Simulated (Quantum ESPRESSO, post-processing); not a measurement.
# H-GeGe-H chair, 1 layer, stepped through the share of short-range exact exchange, part 3 of 3

What law, if any, do the results for H-GeGe-H chair, 1 layer follow against the share of short-range exact exchange?

Quantum ESPRESSO 7.5; plane-wave DFT, PBE, SG15 norm-conserving pseudopotentials.

So far. Step 2 (Variable-cell relaxation of the reference):  The last row is no step: it is a fresh SCF in the final cell with a new plane-wave basis, -2 meV from the row before.

## (6) Ground state, 0.3

Level of this step: plane-wave DFT, screened hybrid with 0.3 exact exchange, SG15 norm-conserving pseudopotentials (Quantum ESPRESSO 7.5). input_dft overrides the functional of the files.

m5.scf.in

```
&control
  prefix = 'm5.scf'
  outdir = './out'
  pseudo_dir = './pseudo'
  calculation = 'scf'
  tprnfor = .true.
/
&system
  ibrav = 0
  nat = 4
  ntyp = 2
  ecutwfc = 60
  ecutrho = 240
  occupations = 'fixed'
  nbnd = 18
  input_dft = 'hse'
  exx_fraction = 0.3
  nqx1 = 3
  nqx2 = 3
  nqx3 = 1
  ecutfock = 60
/
&electrons
  conv_thr = 1e-08
  mixing_beta = 0.6
  electron_maxstep = 120
/
ATOMIC_SPECIES
  H   1.0080  H_ONCV_PBE-1.2.upf
  Ge  72.6300  Ge_ONCV_PBE-1.2.upf
CELL_PARAMETERS angstrom
  4.06604530200000 0.00000000000000 0.00000000000000
  -2.03302265100000 3.52129852500000 0.00000000000000
  0.00000000000000 0.00000000000000 18.82000000000000
ATOMIC_POSITIONS crystal
  H   0.666666666700 0.333333333300 0.398011510800
  Ge  0.666666666700 0.333333333300 0.480455740500
  Ge  0.333333333300 0.666666666700 0.519544259500
  H   0.333333333300 0.666666666700 0.601988489200
K_POINTS automatic
  9 9 1 0 0 0
```

Started as:

```
$ OMP_NUM_THREADS=1 mpirun -n 4 pw.x -nk 4 -in m5.scf.in > m5.scf.out
```

Output:

```text
[banner, memory and clock lines left out]
Program PWSCF v.7.5 starts
[...]
Message from routine setup:
[...]
number of electrons       =        30.00
     number of Kohn-Sham states=           18
     kinetic-energy cutoff     =      60.0000  Ry
     charge density cutoff     =     240.0000  Ry
[...]
number of k points=    12
[...]
Dense  grid:   114001 G-vectors     FFT dimensions: (  40,  40, 180)
[...]
negative rho (up, down):  1.188E-04 0.000E+00
     Starting wfcs are random
[...]
negative rho (up, down):  2.270E-05 0.000E+00
[...]
estimated scf accuracy    <       0.13781336 Ry
[...]
negative rho (up, down):  3.387E-06 0.000E+00
[...]
estimated scf accuracy    <       0.01103956 Ry
[...]
negative rho (up, down):  2.684E-07 0.000E+00
[...]
estimated scf accuracy    <       0.00090129 Ry
[...]
negative rho (up, down):  3.033E-08 0.000E+00
[...]
estimated scf accuracy    <       0.00005131 Ry
[...]
estimated scf accuracy    <       0.00000519 Ry
[...]
estimated scf accuracy    <       0.00000013 Ry
[...]
estimated scf accuracy    <       0.00000001 Ry
[...]
highest occupied, lowest unoccupied level (ev):    -2.2197   -1.1738
!    total energy              =    -285.45471681 Ry
     estimated scf accuracy    <          5.1E-10 Ry
     convergence has been achieved in   8 iterations
[...]
estimated scf accuracy    <       0.00337759 Ry
[...]
estimated scf accuracy    <       0.00012446 Ry
[...]
estimated scf accuracy    <       0.00000557 Ry
[...]
estimated scf accuracy    <       0.00000041 Ry
[...]
estimated scf accuracy    <       0.00000002 Ry
[...]
highest occupied, lowest unoccupied level (ev):    -2.9075   -0.8745
!    total energy              =    -283.71910027 Ry
     estimated scf accuracy    <          4.1E-10 Ry
     convergence has been achieved in   6 iterations
[...]
estimated scf accuracy    <       0.00009053 Ry
[...]
estimated scf accuracy    <       0.00000404 Ry
[...]
estimated scf accuracy    <       0.00000023 Ry
[...]
estimated scf accuracy    <       0.00000001 Ry
[...]
highest occupied, lowest unoccupied level (ev):    -2.9123   -0.8080
!    total energy              =    -283.72068158 Ry
     estimated scf accuracy    <          1.1E-09 Ry
     convergence has been achieved in   5 iterations
[...]
estimated scf accuracy    <       0.00000330 Ry
[...]
estimated scf accuracy    <       0.00000016 Ry
[...]
estimated scf accuracy    <       0.00000001 Ry
[...]
highest occupied, lowest unoccupied level (ev):    -2.9119   -0.7957
!    total energy              =    -283.72072593 Ry
     estimated scf accuracy    <          5.3E-10 Ry
     convergence has been achieved in   4 iterations
[...]
estimated scf accuracy    <       0.00000012 Ry
[...]
highest occupied, lowest unoccupied level (ev):    -2.9113   -0.7930
!    total energy              =    -283.72072773 Ry
     estimated scf accuracy    <          5.8E-09 Ry
     convergence has been achieved in   2 iterations
[...]
estimated scf accuracy    <       0.00000001 Ry
[...]
highest occupied, lowest unoccupied level (ev):    -2.9115   -0.7927
!    total energy              =    -283.72072782 Ry
     estimated scf accuracy    <          3.3E-10 Ry
     convergence has been achieved in   2 iterations
[...]
!!   total energy              =    -283.72072782 Ry
[...]
Total force =     0.037082     Total SCF correction =     0.000025
[...]
```

Wall time 2.6 min (4 MPI ranks of Arm Neoverse V1, shared host); peak memory 5 GiB.

This step gave:

```
free energy                          : -3860.2172 eV
valence top, on the run's zero       : -2.911 eV
conduction bottom, on the run's zero : -0.7927 eV
gap by band count                    : 2.119 eV
```

## (7) SCF with pw.x, 0.4

Level of this step: plane-wave DFT, screened hybrid with 0.4 exact exchange, SG15 norm-conserving pseudopotentials (Quantum ESPRESSO 7.5). input_dft overrides the functional of the files.

m6.scf.in is the input of step 6 with these lines changed:

```diff
@@ -1,3 +1,3 @@
 &control
-  prefix = 'm5.scf'
+  prefix = 'm6.scf'
   outdir = './out'
@@ -16,3 +16,3 @@
   input_dft = 'hse'
-  exx_fraction = 0.3
+  exx_fraction = 0.4
   nqx1 = 3
```

Started as:

```
$ OMP_NUM_THREADS=1 mpirun -n 4 pw.x -nk 4 -in m6.scf.in > m6.scf.out
```

Output:

```text
[banner, memory and clock lines left out]
Program PWSCF v.7.5 starts
[...]
Message from routine setup:
[...]
number of electrons       =        30.00
     number of Kohn-Sham states=           18
     kinetic-energy cutoff     =      60.0000  Ry
     charge density cutoff     =     240.0000  Ry
[...]
number of k points=    12
[...]
Dense  grid:   114001 G-vectors     FFT dimensions: (  40,  40, 180)
[...]
negative rho (up, down):  1.188E-04 0.000E+00
     Starting wfcs are random
[...]
negative rho (up, down):  2.270E-05 0.000E+00
[...]
estimated scf accuracy    <       0.13781336 Ry
[...]
negative rho (up, down):  3.387E-06 0.000E+00
[...]
estimated scf accuracy    <       0.01103956 Ry
[...]
negative rho (up, down):  2.684E-07 0.000E+00
[...]
estimated scf accuracy    <       0.00090129 Ry
[...]
negative rho (up, down):  3.033E-08 0.000E+00
[...]
estimated scf accuracy    <       0.00005131 Ry
[...]
estimated scf accuracy    <       0.00000519 Ry
[...]
estimated scf accuracy    <       0.00000013 Ry
[...]
estimated scf accuracy    <       0.00000001 Ry
[...]
highest occupied, lowest unoccupied level (ev):    -2.2197   -1.1738
!    total energy              =    -285.45471681 Ry
     estimated scf accuracy    <          5.1E-10 Ry
     convergence has been achieved in   8 iterations
[...]
estimated scf accuracy    <       0.00557444 Ry
[...]
estimated scf accuracy    <       0.00019656 Ry
[...]
estimated scf accuracy    <       0.00000772 Ry
[...]
estimated scf accuracy    <       0.00000050 Ry
[...]
estimated scf accuracy    <       0.00000003 Ry
[...]
highest occupied, lowest unoccupied level (ev):    -3.1504   -0.7885
!    total energy              =    -283.14491892 Ry
     estimated scf accuracy    <          4.5E-10 Ry
     convergence has been achieved in   6 iterations
[...]
estimated scf accuracy    <       0.00023119 Ry
[...]
estimated scf accuracy    <       0.00000921 Ry
[...]
estimated scf accuracy    <       0.00000049 Ry
[...]
estimated scf accuracy    <       0.00000002 Ry
[...]
highest occupied, lowest unoccupied level (ev):    -3.1621   -0.6818
!    total energy              =    -283.14843533 Ry
     estimated scf accuracy    <          1.2E-09 Ry
     convergence has been achieved in   5 iterations
[...]
estimated scf accuracy    <       0.00001292 Ry
[...]
estimated scf accuracy    <       0.00000055 Ry
[...]
estimated scf accuracy    <       0.00000003 Ry
[...]
highest occupied, lowest unoccupied level (ev):    -3.1614   -0.6571
!    total energy              =    -283.14858715 Ry
     estimated scf accuracy    <          1.8E-09 Ry
     convergence has been achieved in   4 iterations
[...]
estimated scf accuracy    <       0.00000074 Ry
[...]
estimated scf accuracy    <       0.00000003 Ry
[...]
highest occupied, lowest unoccupied level (ev):    -3.1608   -0.6510
!    total energy              =    -283.14859630 Ry
     estimated scf accuracy    <          2.2E-09 Ry
     convergence has been achieved in   3 iterations
[...]
estimated scf accuracy    <       0.00000004 Ry
[...]
highest occupied, lowest unoccupied level (ev):    -3.1604   -0.6494
!    total energy              =    -283.14859696 Ry
     estimated scf accuracy    <          1.9E-09 Ry
     convergence has been achieved in   2 iterations
[...]
highest occupied, lowest unoccupied level (ev):    -3.1610   -0.6495
!    total energy              =    -283.14859701 Ry
     estimated scf accuracy    <          4.7E-09 Ry
     convergence has been achieved in   1 iterations
[...]
!!   total energy              =    -283.14859701 Ry
[...]
Total force =     0.049915     Total SCF correction =     0.000054
[...]
```

It took 3 min on 4 MPI ranks; peak memory 5 GiB.

Read from the output:

| Property | Result |
| --- | --- |
| free energy | -3852.4329 eV |
| valence top, on the run's zero | -3.161 eV |
| conduction bottom, on the run's zero | -0.6495 eV |
| gap by band count | 2.511 eV |

## (8) The series side by side

The series in one table:

| the share of short-range exact exchange (0.25 is HSE06, 0 is PBE) | gap on the mesh (eV) | vacuum level over the valence top (eV) |
| --- | --- | --- |
| 0 | 1.046 | 4.928 |
| 0.1 | 1.385 | 5.131 |
| 0.15 | 1.562 | 5.235 |
| 0.2 | 1.743 | 5.342 |
| 0.25 | 1.929 | 5.451 |
| 0.3 | 2.119 | 5.561 |
| 0.4 | 2.511 | 5.79 |

## (9) Worked from the printed numbers

A line through all members has gap = 1.023 + 3.665 α eV and misses single members by up to 0.022 eV; a gap of 1.55 eV, 0.5 above the first member's, would need α = (1.55 − 1.023)/3.665 = 0.14.

## (10) Summary of results

| Item | Value |
| --- | --- |
| gap at a share of 0.25 (HSE06) | 1.93 eV |
| gap on the mesh, at 0 and at 0.4 | 1.05, 2.51 eV |
| vacuum level over the valence top, at 0 and at 0.4 | 4.93, 5.79 eV |

In words: The series holds 7 members; gap at a share of 0.25 (HSE06): 1.93 eV. From 0 to 0.4 the gap on the mesh rises from 1.05 to 2.51 eV. From 0 to 0.4 the vacuum level over the valence top rises from 4.93 to 5.79 eV. The valence top sinks by 2.16 eV and the gap opens by 3.67 eV per unit share, so the valence top carries 59 % of the opening. Gaps are those of the mesh; no spin-orbit coupling; the q mesh was not tested; the geometry stays that of PBE.

[Logs are printed without paths, hosts, clocks, repeated set-up lines and the standing remarks that a program may print on its own settings, such as how far it seeks lower states.]

[Hosts, paths, dates, database ids (printed as entryN), source tags and the programs' standing remarks are cut or masked in the printed files.]

[Maps of the electrostatic potential energy from the unnamed code leave out the sawtooth potential of an applied field or a dipole correction, so their vacuum need not be flat; planar profiles and work functions include it.]
